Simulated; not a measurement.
# V chain started as a zigzag: one chain at several levels of theory, part 2 of 4

How many channels does the V chain started as a zigzag carry, and how sure is the answer?

DFT PBE, plane waves, PAW; relaxation of a chain's period (the session's first sound run).

So far. Step 2 (Relaxation of atoms and period, level PBE, cutoff 420 …): The cell's length comes to 4.554 Å with an absolute moment of 8.12 μB a cell.

## (3) The wire at its relaxed period, level PBE, cutoff 420 eV

This step: DFT PBE, plane waves, PAW; channels and complex bands of a perfect chain.

At the relaxed period the Bloch states of the perfect chain are found at each energy: those that move forward count the open channels, and those that decay describe how a disturbance dies away inside the wire itself. An energy step of 0.035 eV is under the 0.039 eV that the program asks for its thermal average at 300 K.

input.yaml

```yaml
crystal:
  lattice:
    - [9.0, 0.0, 0.0]
    - [0.0, 7.5, 0.0]
    - [0.0, 0.0, 4.5536016497]
  atoms:
    - { symbol: V, position: [0.428996491, 0.5, 0.0], spin: 3.01 }
    - { symbol: V, position: [0.571003509, 0.5, 0.5], spin: 3.01 }
magnetization:
  spin_polarized: true
kpoints:
  mp_grid: { grid: [1, 1, 18] }
  band_path: { path: ["Γ", Z], npoints: 60 }
scf:
  occupations: { method: fermi_dirac, width: 0.05 }
hamiltonian:
  xc: pbe
output:
  transmission:
    e_range: [-2, 2]
    de: 0.035
    kmesh: [1, 1]
    reduced_basis: true
    leads: [[0, 0]]
  dos: { projected: true, e_range: [-6, 4] }
  write_potential: true
  write_density: true
  volumetric_format: npy
  elf: true
```

Command:

```console
> dft run input.yaml --threads 4 --pin off --max-ram 8192MiB --backend cpu --events-out ev --progress --plain --runs-dir out
```

Numbers of over 12 decimals in the logs are rounded to 6 here.

The log of the run:

```text
Warning: where an SCF of this run starts from atoms to list the orders of its open shells, V (sites 0, 1, from 0) starts with 3.00 μB on its 3d shell, in the place of the 3.01 μB that the deck gives it: its open shells can hold no more by Hund's first rule. To start from spheres of the given moment, type scf.initial_density.shell_occupations: []
[...]
Crystal: 2 atoms, lattice volume = 307.368 Å³
Basis set: ecut = 420 eV, 5997 PW (Γ)
Bands: 21, of which v1, the nominal top of the filled ones, is band 13 counted from 1 (12 counted from 0)
Symmetry: 8 space group operations
[...]
k-points: 10 of 18
[...]
Starting moments: Σ|m| = 6.02 μB on 2 of 2 sites
[...]
SCF iter   1: F=—  HF=-5816.246373 eV  |F-HF|=—  |Δ(HF+E_count)|=         —  Δρ=2.36e-2 (↑2.36e-2 ↓6.74e-3)  dr2=4.44e0  dr2_m=3.43e-1  M=7.376 μB ∫|m|=7.376 μB  β_m=0.30  ethr=3.10e-3  ⟨swp⟩=6.4  Hψ=1984  notcnv=0
[...]
SCF iter   9: F=-5817.130087 eV  HF=-5817.130087 eV  |F-HF|=1.74e-8  |Δ(HF+E_count)|=   3.90e-7  Δρ=3.11e-6 (↑3.11e-6 ↓1.30e-6)  dr2=1.18e-8  dr2_m=1.23e-8  M=8.105 μB ∫|m|=8.105 μB  ethr=3.43e-10  ⟨swp⟩=4.2  Hψ=1494  notcnv=0
SCF 1 converged in 9 iterations: F = -5817.130087 eV  dr2 = 1.18e-8
[...]
transmission: 12 of 72 steps passed
transmission: 18 of 72 steps passed
[...]
transmission: 72 of 72 steps passed
WARN: The output density's exchange-correlation potential varies sharply where the density is thin. Do not read a vacuum level from v_tot or v_xc, or from such a field of the output density. On a cell that repeats whose density bears no net charge and no dipole along the vacuum's axis use v_es (v_loc + v_h of the components); under efield.dipole_correction with no amplitude use v_es + v_field, which holds any externa [...]
NSCF: frozen V_eff on 61 k-points
SCF converged after 9 iterations
Magnetization: 8.1053 μB (17.0527 up, 8.9473 down)
Absolute magnetization: 8.1054 μB (∫|ρ↑−ρ↓|, with the PAW one-centre terms)
[...]
Per-site moments (μB) at R_I (Å): [(3.008644, 1.077033), (3.008644, 1.077033)]
Free energy (F): -5817.130087 eV
[...]
Internal energy: -5817.101906 eV  (E = F + TS)
E sigma→0 (E₀):  -5817.115996 eV
Entropy (-TS):   -0.028181 eV (-14.090 meV/atom)
Fermi energy:    -1.288032 eV
[...]
--- Band table (eV; the first three rows and the last of 20) ---
  k-point 0 ↑: bands = [... 9 lower, -2.9442, -2.7579, -2.6460, -2.4950, -1.9888, -1.8121, -1.5514, -1.5364, ... 4 higher]
  k-point 1 ↑: bands = [... 9 lower, -3.0174, -2.6739, -2.6521, -2.4939, -2.0050, -1.7964, -1.6965, -1.3948, ... 4 higher]
  k-point 2 ↑: bands = [... 9 lower, -3.1269, -2.6678, -2.5348, -2.4935, -2.0516, -1.8401, -1.7523, -1.4137, ... 4 higher]
  k-point 9 ↓: bands = [... 9 lower, -1.1335, -0.6440, -0.6440, -0.1504, -0.1504, 1.0503, 1.0503, 1.4130, ... 4 higher]
--- Transmission ---
  basis      : 595 plane waves across, 6 finite elements along
  points     : 1, standing for a mesh of 1 x 1
  filling    : by the input's occupations and mesh, since the crystals that have channels conduct as metals do. If one of these is a semiconductor, that mesh has misplaced its level
  energies   : 115 from -2.000000 to 1.990000 eV about the Fermi level, 0.035000 eV apart; the leads are filled to 0.000000 eV, and channels, transmission and decay are at -0.005000 eV
  crystal 0  : V2, at the sites [0, 0], period 4.5536 Å: whole cells are its period
    offset         : up to 0.0000 Å between an atom of the period and one for which it stands
    filled         : 8.0 meV over the level at which it is neutral
    channels       : 2.000000e0 up, 1.000000e0 down
    conductance    : 1.7333e14 S/m² at 300 K; may be off by some 0.0 % by where its bands' edges are placed, 0.2 % from the distance to neutral
```

The job ended after 60 s (4 threads of Arm Neoverse V1, shared host; peak memory 0.74 GiB).

Reading the cycles: dr2 is the Hartree energy of the density residual (eV), the measure of convergence; HF is the Harris–Foulkes estimate of the energy, which meets the free energy F at convergence.

Numbers from this step:

```
energy at zero smearing                                   : -5817.1160 eV
total moment                                              : 8.105 μB
absolute moment                                           : 8.105 μB
channels at the energy nearest the Fermi level, spin up   : 2
channels at the energy nearest the Fermi level, spin down : 1
conductance of the lead as this run defines it            : 1.510 G₀
band gap                                                  : 0 eV
```

Table of open channels of the lead by energy, zero at the Fermi level:

```csv
energy (eV),spin up,spin down
-2.000,1,0
-1.895,1,0
-1.790,1,0
-1.685,1,1
-1.615,0,1
-1.510,0,1
-1.405,5,1
-1.300,4,1
-1.195,3,1
-1.090,3,1
-0.985,3,1
-0.915,3,1
-0.810,1,1
-0.705,3,1
-0.600,2,1
-0.495,3,1
-0.390,3,1
-0.285,3,1
-0.215,3,1
-0.110,3,1
-0.005,2,1
0.100,2,1
0.205,2,1
0.310,2,1
0.415,3,1
0.485,3,1
0.590,2,0
0.695,2,2
0.800,2,2
0.905,2,2
1.010,2,2
1.115,3,4
1.185,1,3
1.290,1,3
1.395,3,3
1.500,3,3
1.605,3,1
1.710,3,2
1.815,3,2
1.885,3,3
```

Spin up; the slowest values at each energy, most degenerate partners merged, listed up to 1.5 1/Å. Table of Im kz of the slowest decaying states by energy, zero at the Fermi level:

```
energy (eV)  decay 1 (Å⁻¹)  decay 2 (Å⁻¹)  decay 3 (Å⁻¹)  decay 4 (Å⁻¹)
     -2.000          0.177          0.606          0.735          0.930
     -1.790          0.177          0.501          0.658          0.888
     -1.615         0.0412          0.142          0.378          0.579
     -1.405          0.449          0.801          0.982           1.02
     -1.195          0.107          0.278          0.747          0.955
     -0.985          0.193          0.306          0.687          0.928
     -0.810          0.102          0.109          0.275          0.631
     -0.600          0.161          0.183          0.198          0.558
     -0.390          0.265          0.306          0.477          0.781
     -0.215          0.293          0.385          0.405          0.696
     -0.005          0.299          0.306          0.518          0.798
      0.205          0.197          0.290          0.493          0.542
      0.415          0.267          0.568          0.729          0.744
      0.590          0.102          0.317          0.639          0.722
      0.800          0.119          0.404          0.694          0.704
      1.010         0.0452          0.461          0.663          0.756
      1.185         0.0175          0.497          0.634          0.793
      1.395          0.532          0.593          0.831          0.839
      1.605          0.538          0.563          0.798          0.865
      1.815          0.463          0.593          0.754          0.895
```

Spin down; the slowest values at each energy, most degenerate partners merged, listed up to 1.5 1/Å. Im kz of the slowest decaying states against energy, zero at the Fermi level:

| energy (eV) | decay 1 (Å⁻¹) | decay 2 (Å⁻¹) | decay 3 (Å⁻¹) | decay 4 (Å⁻¹) |
| --- | --- | --- | --- | --- |
| -2.000 | 0.232 | 0.880 | 1.06 | 1.11 |
| -1.790 | 0.0832 | 0.847 | 1.03 | 1.08 |
| -1.615 | 0.818 | 1.01 | 1.06 | 1.08 |
| -1.405 | 0.780 | 0.980 | 1.03 | 1.06 |
| -1.195 | 0.740 | 0.951 | 1 | 1.03 |
| -0.985 | 0.696 | 0.921 | 0.968 | 0.997 |
| -0.810 | 0.656 | 0.894 | 0.941 | 0.961 |
| -0.600 | 0.603 | 0.861 | 0.907 | 0.915 |
| -0.390 | 0.543 | 0.827 | 0.866 | 0.871 |
| -0.215 | 0.485 | 0.796 | 0.820 | 0.839 |
| -0.005 | 0.401 | 0.756 | 0.760 | 0.799 |
| 0.205 | 0.282 | 0.692 | 0.713 | 0.756 |
| 0.415 | 0.0295 | 0.613 | 0.665 | 0.709 |
| 0.590 | 0.0506 | 0.0515 | 0.533 | 0.620 |
| 0.800 | 0.167 | 0.407 | 0.557 | 0.608 |
| 1.010 | 0.166 | 0.168 | 0.480 | 0.540 |
| 1.185 | 0.125 | 0.158 | 0.394 | 0.472 |
| 1.395 | 0.160 | 0.277 | 0.361 | 0.559 |
| 1.605 | 0.0833 | 0.134 | 0.197 | 0.279 |
| 1.815 | 0.114 | 0.190 | 0.227 | 0.445 |

Electronic bands along the path, in eV, zero at the Fermi level:

```csv
point,up 16,up 17,up 18,up 19,down 9,down 10,down 11,down 12
Γ,-0.26,-0.25,-0.10,0.35,-1.76,0.58,1.14,1.32
halfway,-0.28,-0.23,0.28,0.32,-1.24,0.39,1.06,1.15
Z,-0.57,0.07,0.07,0.57,0.15,0.15,0.64,0.64
```

Spin density in the ca plane at fractional y = 0.500, with atoms of V within 0.2 Å of it.

Values in e/Å³, 24 rows by 14 columns, each cell a mean:
```
0.0 0.0 0.0 0.0 0.0 0.0 0.0 0.0 0.0 0.0 0.0 0.0 0.0 0.0
0.0 0.0 0.0 0.0 0.0 0.0 0.0 0.0 0.0 0.0 0.0 0.0 0.0 0.0
0.0 0.0 0.0 0.0 0.0 0.0 0.0 0.0 0.0 0.0 0.0 0.0 0.0 0.0
0.0 0.0 0.0 0.0 0.0 0.0 0.0 0.0 0.0 0.0 0.0 0.0 0.0 0.0
0.0 0.0 0.0 0.0 0.0 0.0 0.0 0.0 0.0 0.0 0.0 0.0 0.0 0.0
0.0 0.0 0.0 0.0 0.0 0.0 0.0 0.0 0.0 0.0 0.0 0.0 0.0 0.0
0.0 0.0 0.0 0.0 0.0 0.0 0.0 0.1 0.0 0.0 0.0 0.0 0.0 0.0
0.0 0.0 0.0 0.0 0.0 0.1 0.2 0.2 0.1 0.1 0.0 0.0 0.0 0.0
0.0 0.0 0.0 0.0 0.1 0.4 0.8 1.0 0.6 0.2 0.1 0.0 0.0 0.0
0.1 0.1 0.1 0.1 0.2 0.8 2.3 2.9 1.6 0.5 0.1 0.1 0.1 0.1
0.2 0.1 0.1 0.1 0.2 0.8 2.2 2.9 1.5 0.5 0.2 0.1 0.1 0.1
0.6 0.4 0.2 0.2 0.2 0.4 0.9 1.1 0.7 0.3 0.2 0.2 0.3 0.5
2.0 1.1 0.4 0.2 0.1 0.2 0.2 0.3 0.2 0.2 0.1 0.2 0.6 1.5
3.4 1.8 0.5 0.2 0.1 0.1 0.1 0.1 0.1 0.1 0.1 0.2 0.9 2.4
1.9 1.1 0.4 0.1 0.1 0.0 0.0 0.0 0.0 0.0 0.1 0.2 0.6 1.4
0.5 0.3 0.1 0.1 0.0 0.0 0.0 0.0 0.0 0.0 0.0 0.1 0.2 0.4
0.1 0.1 0.0 0.0 0.0 0.0 0.0 0.0 0.0 0.0 0.0 0.0 0.1 0.1
0.0 0.0 0.0 0.0 0.0 0.0 0.0 0.0 0.0 0.0 0.0 0.0 0.0 0.0
0.0 0.0 0.0 0.0 0.0 0.0 0.0 0.0 0.0 0.0 0.0 0.0 0.0 0.0
0.0 0.0 0.0 0.0 0.0 0.0 0.0 0.0 0.0 0.0 0.0 0.0 0.0 0.0
0.0 0.0 0.0 0.0 0.0 0.0 0.0 0.0 0.0 0.0 0.0 0.0 0.0 0.0
0.0 0.0 0.0 0.0 0.0 0.0 0.0 0.0 0.0 0.0 0.0 0.0 0.0 0.0
0.0 0.0 0.0 0.0 0.0 0.0 0.0 0.0 0.0 0.0 0.0 0.0 0.0 0.0
0.0 0.0 0.0 0.0 0.0 0.0 0.0 0.0 0.0 0.0 0.0 0.0 0.0 0.0
```
Columns run along c (4.6 Å), rows up along a (9.0 Å). Atoms in or near the plane, at fractional coordinates: V at (0.00, 0.43), V at (0.50, 0.57).

ELF of down spins in the ca plane at fractional y = 0.500, with atoms of V within 0.2 Å of it. It is the smooth field of the valence electrons, not physical close to the nuclei.

Values, 24 rows by 14 columns, each cell a mean:
```
0.02 0.02 0.02 0.03 0.04 0.05 0.06 0.06 0.05 0.04 0.03 0.03 0.02 0.02
0.02 0.02 0.03 0.05 0.08 0.12 0.17 0.18 0.15 0.11 0.07 0.04 0.03 0.02
0.03 0.04 0.06 0.12 0.20 0.31 0.40 0.42 0.37 0.26 0.17 0.09 0.05 0.04
0.06 0.08 0.13 0.24 0.40 0.56 0.66 0.69 0.63 0.50 0.34 0.19 0.11 0.07
0.13 0.17 0.26 0.43 0.56 0.63 0.64 0.63 0.64 0.61 0.52 0.35 0.22 0.14
0.25 0.31 0.43 0.53 0.50 0.38 0.27 0.25 0.31 0.43 0.52 0.50 0.38 0.28
0.42 0.49 0.57 0.48 0.22 0.07 0.04 0.04 0.05 0.11 0.31 0.55 0.54 0.45
0.58 0.64 0.64 0.28 0.07 0.08 0.22 0.28 0.16 0.06 0.11 0.46 0.66 0.62
0.64 0.71 0.64 0.18 0.11 0.50 0.78 0.81 0.72 0.31 0.09 0.36 0.71 0.68
0.28 0.44 0.56 0.19 0.25 0.75 0.80 0.77 0.82 0.57 0.14 0.36 0.55 0.36
0.08 0.10 0.24 0.21 0.24 0.73 0.80 0.77 0.82 0.55 0.15 0.28 0.17 0.08
0.58 0.40 0.15 0.18 0.15 0.42 0.73 0.77 0.65 0.26 0.16 0.15 0.23 0.49
0.81 0.78 0.45 0.15 0.21 0.12 0.20 0.24 0.15 0.15 0.21 0.18 0.63 0.81
0.73 0.81 0.62 0.14 0.33 0.37 0.16 0.12 0.23 0.41 0.22 0.27 0.76 0.79
0.81 0.79 0.48 0.10 0.34 0.70 0.58 0.52 0.65 0.60 0.20 0.18 0.66 0.82
0.61 0.44 0.13 0.09 0.39 0.71 0.66 0.63 0.70 0.62 0.24 0.07 0.24 0.53
0.06 0.04 0.05 0.21 0.51 0.61 0.53 0.50 0.57 0.61 0.41 0.11 0.04 0.05
0.09 0.13 0.25 0.47 0.53 0.46 0.35 0.32 0.39 0.50 0.53 0.38 0.20 0.10
0.49 0.52 0.56 0.54 0.44 0.29 0.20 0.18 0.22 0.35 0.48 0.56 0.55 0.51
0.72 0.68 0.59 0.42 0.26 0.15 0.10 0.09 0.11 0.19 0.32 0.50 0.63 0.70
0.56 0.49 0.37 0.23 0.13 0.07 0.05 0.04 0.06 0.09 0.16 0.29 0.42 0.52
0.28 0.24 0.17 0.10 0.06 0.04 0.03 0.02 0.03 0.04 0.07 0.13 0.20 0.26
0.10 0.09 0.06 0.04 0.03 0.02 0.02 0.02 0.02 0.03 0.03 0.05 0.07 0.09
0.04 0.03 0.03 0.03 0.02 0.02 0.03 0.03 0.02 0.02 0.02 0.03 0.03 0.04
```
Columns run along c (4.6 Å), rows up along a (9.0 Å). Atoms in or near the plane, at fractional coordinates: V at (0.00, 0.43), V at (0.50, 0.57).

ELF in the ca plane at fractional y = 0.500, with atoms of V within 0.2 Å of it. It is the smooth field of the valence electrons, not physical close to the nuclei.

Ten even steps from '_' (0.01) to '@' (0.75), each cell a mean:
```
____________________________
____________________________
__________........__________
________..............______
____......::::::::........__
..........::::::::..........
----::::..............::----
++++==::..::----::....::==++
****++::::++%%@@##==..--****
==++**----%%@@@@@@**::==**++
::--++==--%%@@@@@@**--++==--
**++--==--++%%%%##========++
@@@@++--==--------====--##@@
@@@@##::==++==--==++----%%@@
@@@@++::--********++::::##@@
**++::..--++******==::..--**
::......::--======--::....::
........::::::::::::::......
::::::..................::::
::......____________......::
......__________________....
____________________________
____________________________
____________________________
```
Columns run along c (4.6 Å), rows up along a (9.0 Å). Atoms in or near the plane, at fractional coordinates: V at (0.00, 0.43), V at (0.50, 0.57).

By hand: the program gives 1.7333 × 10^14 S/m² over the cell's cross-section of 67.50 Å² = 6.750 × 10^-19 m², so one cell conducts 1.170 × 10^-4 S. Divided by G0 = 2e²/h = 7.748 × 10^-5 S this is 1.51 G0, a resistance of 8.55 kΩ.

At the computed energy nearest the Fermi level there are 2 spin-up and 1 spin-down channels, and the thermal average gives 1.51 G₀.

## (4) Relaxation of atoms and period, cutoff 500 eV

This step: DFT r2SCAN, plane waves, PAW; relaxation of a chain's period.

The relaxation is repeated under another functional. r2SCAN also reads the kinetic-energy density; it often gives larger moments and wider gaps than PBE, at a higher cost. Against the first PBE run of this kind, the cutoff is 500 eV against 420.

input.yaml, the sections that differ from step 3:

```yaml
crystal:
  lattice:
    - [9.0, 0.0, 0.0]
    - [0.0, 7.5, 0.0]
    - [0.0, 0.0, 5.1334573049]
  atoms:
    - { symbol: V, position: [0.424180343, 0.5, 0.0], spin: 3.0 }
    - { symbol: V, position: [0.575819657, 0.5, 0.5], spin: 3.0 }
kpoints:
  mp_grid: { grid: [1, 1, 16] }
hamiltonian:
  xc: r2scan
relax:
  cell: { fix: [a, b, alpha, beta, gamma] }
  max_steps: 60
# magnetization, scf: as in step 3
# output: removed
```

The log of the run:

```text
[...]
Crystal: 2 atoms, lattice volume = 346.508 Å³
Basis set: ecut = 500 eV, 8833 PW (Γ), exchange–correlation on 288×240×160 points (64 copies of the dense FFT grid, shifted against one another)
Bands: 20, of which v1, the nominal top of the filled ones, is band 13 counted from 1 (12 counted from 0)
Symmetry: 8 space group operations
[...]
0.000000      -0.248715       0.000000
        0.000000       0.000000      -0.002919
  P = ⅓ Tr σ = -0.1272 GPa (-1.272 kbar)
--- Relaxed structure (6 steps of the walk, 6 accepted, 1 SCFs on fresh bases) ---
[...]
cell:  # Å, volume = 303.5149 Å³
    - [9.0, 0.0, 0.0]
    - [0.0, 7.5, 0.0]
    - [0.0, 0.0, 4.496517]
  atoms:
    - { symbol: V, position: [0.429723, 0.5, 0.0] }
    - { symbol: V, position: [0.570277, 0.5, 0.5] }
[key lines of the parts left out:]
SCF converged after 12 iterations
Magnetization: 8.3710 μB (17.1855 up, 8.8145 down)
Free energy (F): -5827.119259 eV
Fermi energy:    -1.258106 eV
```

Run time: 1.8 min. Hardware: 4 threads; peak memory 1.4 GiB.

Relaxation path:

```
step  energy less that of the first step (eV)  largest force component (eV/Å)  pressure (GPa)  volume (Å³)
   1                                   0.0000                          0.7786           -0.89       346.51
   2                                  -0.2096                          0.0370           -0.53       338.75
   3                                  -0.2915                          0.3248           -0.20       323.46
   4                                  -0.3510                          0.1620           -0.07       306.54
   5                                  -0.3553                          0.0357           -0.15       304.26
   6                                  -0.3555                          0.0004           -0.12       303.51
  7*                                  -0.3540                          0.0000           -0.13       303.51
```

Relaxation steps marked * repeat the geometry before them on a plane-wave basis chosen anew for their cell, so energy and pressure can jump there.

The run keeps the 8 symmetry operations that it works with, so distortions that break them were not tested.

| cell as run | before | after | change |
| --- | --- | --- | --- |
| c (Å) | 5.133 | 4.497 | -12.4 % |

The atoms that moved most (Å, along periodic axes as changes of fractional coordinates times the final cell, across vacuum about the mean position):

| atom | dx | dy | dz | length |
| --- | --- | --- | --- | --- |
| V1 | 0.050 | 0.000 | 0.000 | 0.050 |
| V2 | -0.050 | 0.000 | 0.000 | 0.050 |

The relaxed structure:

```xyz
2
Lattice="9.0000 0.0000 0.0000 0.0000 7.5000 0.0000 0.0000 0.0000 4.4965" Properties=species:S:1:pos:R:3
V     3.8675    3.7500    0.0000
V     5.1325    3.7500    2.2483
```

The cell's length comes to 4.497 Å, -1.3 % against the first run, with an absolute moment of 8.38 μB a cell. That is -12 % against the start, more than a small adjustment.

The cell shrank by 12.4 % in its periodic edges. From the first step to the last the energy fell by 0.354 eV, across changes of basis, and the largest move was 0.050 Å (V1 and 1 other atom alike).

## (5) The perfect wire, level r2SCAN, cutoff 500 eV

This step: DFT r2SCAN, plane waves, PAW; channels and complex bands of a perfect chain.

The channels are counted again under r2SCAN, at the period that it gave. Its window is narrower, to save time.

input.yaml

```yaml
crystal:
  lattice:
    - [9.0, 0.0, 0.0]
    - [0.0, 7.5, 0.0]
    - [0.0, 0.0, 4.4965170706]
  atoms:
    - { symbol: V, position: [0.429722696, 0.5, 0.0], spin: 3.09 }
    - { symbol: V, position: [0.570277304, 0.5, 0.5], spin: 3.09 }
magnetization:
  spin_polarized: true
kpoints:
  mp_grid: { grid: [1, 1, 18] }
  band_path: { path: ["Γ", Z], npoints: 60 }
scf:
  occupations: { method: fermi_dirac, width: 0.05 }
hamiltonian:
  xc: r2scan
output:
  transmission:
    e_range: [-0.7, 0.7]
    de: 0.035
    kmesh: [1, 1]
    reduced_basis: true
    leads: [[0, 0]]
  dos: { projected: true, e_range: [-6, 4] }
```

The log of the run:

```text
[...]
Crystal: 2 atoms, lattice volume = 303.515 Å³
Basis set: ecut = 500 eV, 7711 PW (Γ), exchange–correlation on 288×240×144 points (64 copies of the dense FFT grid, shifted against one another)
Bands: 21, of which v1, the nominal top of the filled ones, is band 13 counted from 1 (12 counted from 0)
Symmetry: 8 space group operations
[...]
--- Transmission ---
  basis      : 711 plane waves across, 7 finite elements along
  points     : 1, standing for a mesh of 1 x 1
[...]
crystal 0  : V2, at the sites [0, 0], period 4.4965 Å: whole cells are its period
[...]
filled         : 0.2 meV under the level at which it is neutral
    channels       : 1.000000e0 up, 1.000000e0 down
[...]
[key lines of the parts left out:]
SCF converged after 2 iterations
Magnetization: 8.3372 μB (17.1686 up, 8.8314 down)
Free energy (F): -5827.135118 eV
Fermi energy:    -1.277999 eV
```

Elapsed: 4.7 min, on 4 threads; peak memory 1.3 GiB.

At the computed energy nearest the Fermi level there are 1 spin-up and 1 spin-down channels, and the thermal average gives 0.991 G₀.

(Part 2 of 4 ends here.)

[Logs are printed without paths, hosts, clocks, repeated set-up lines and the standing remarks that a program may print on its own settings, such as how far it seeks lower states.]

[Hosts, paths, dates, database ids (printed as entryN), source tags and the programs' standing remarks are cut or masked in the printed files.]
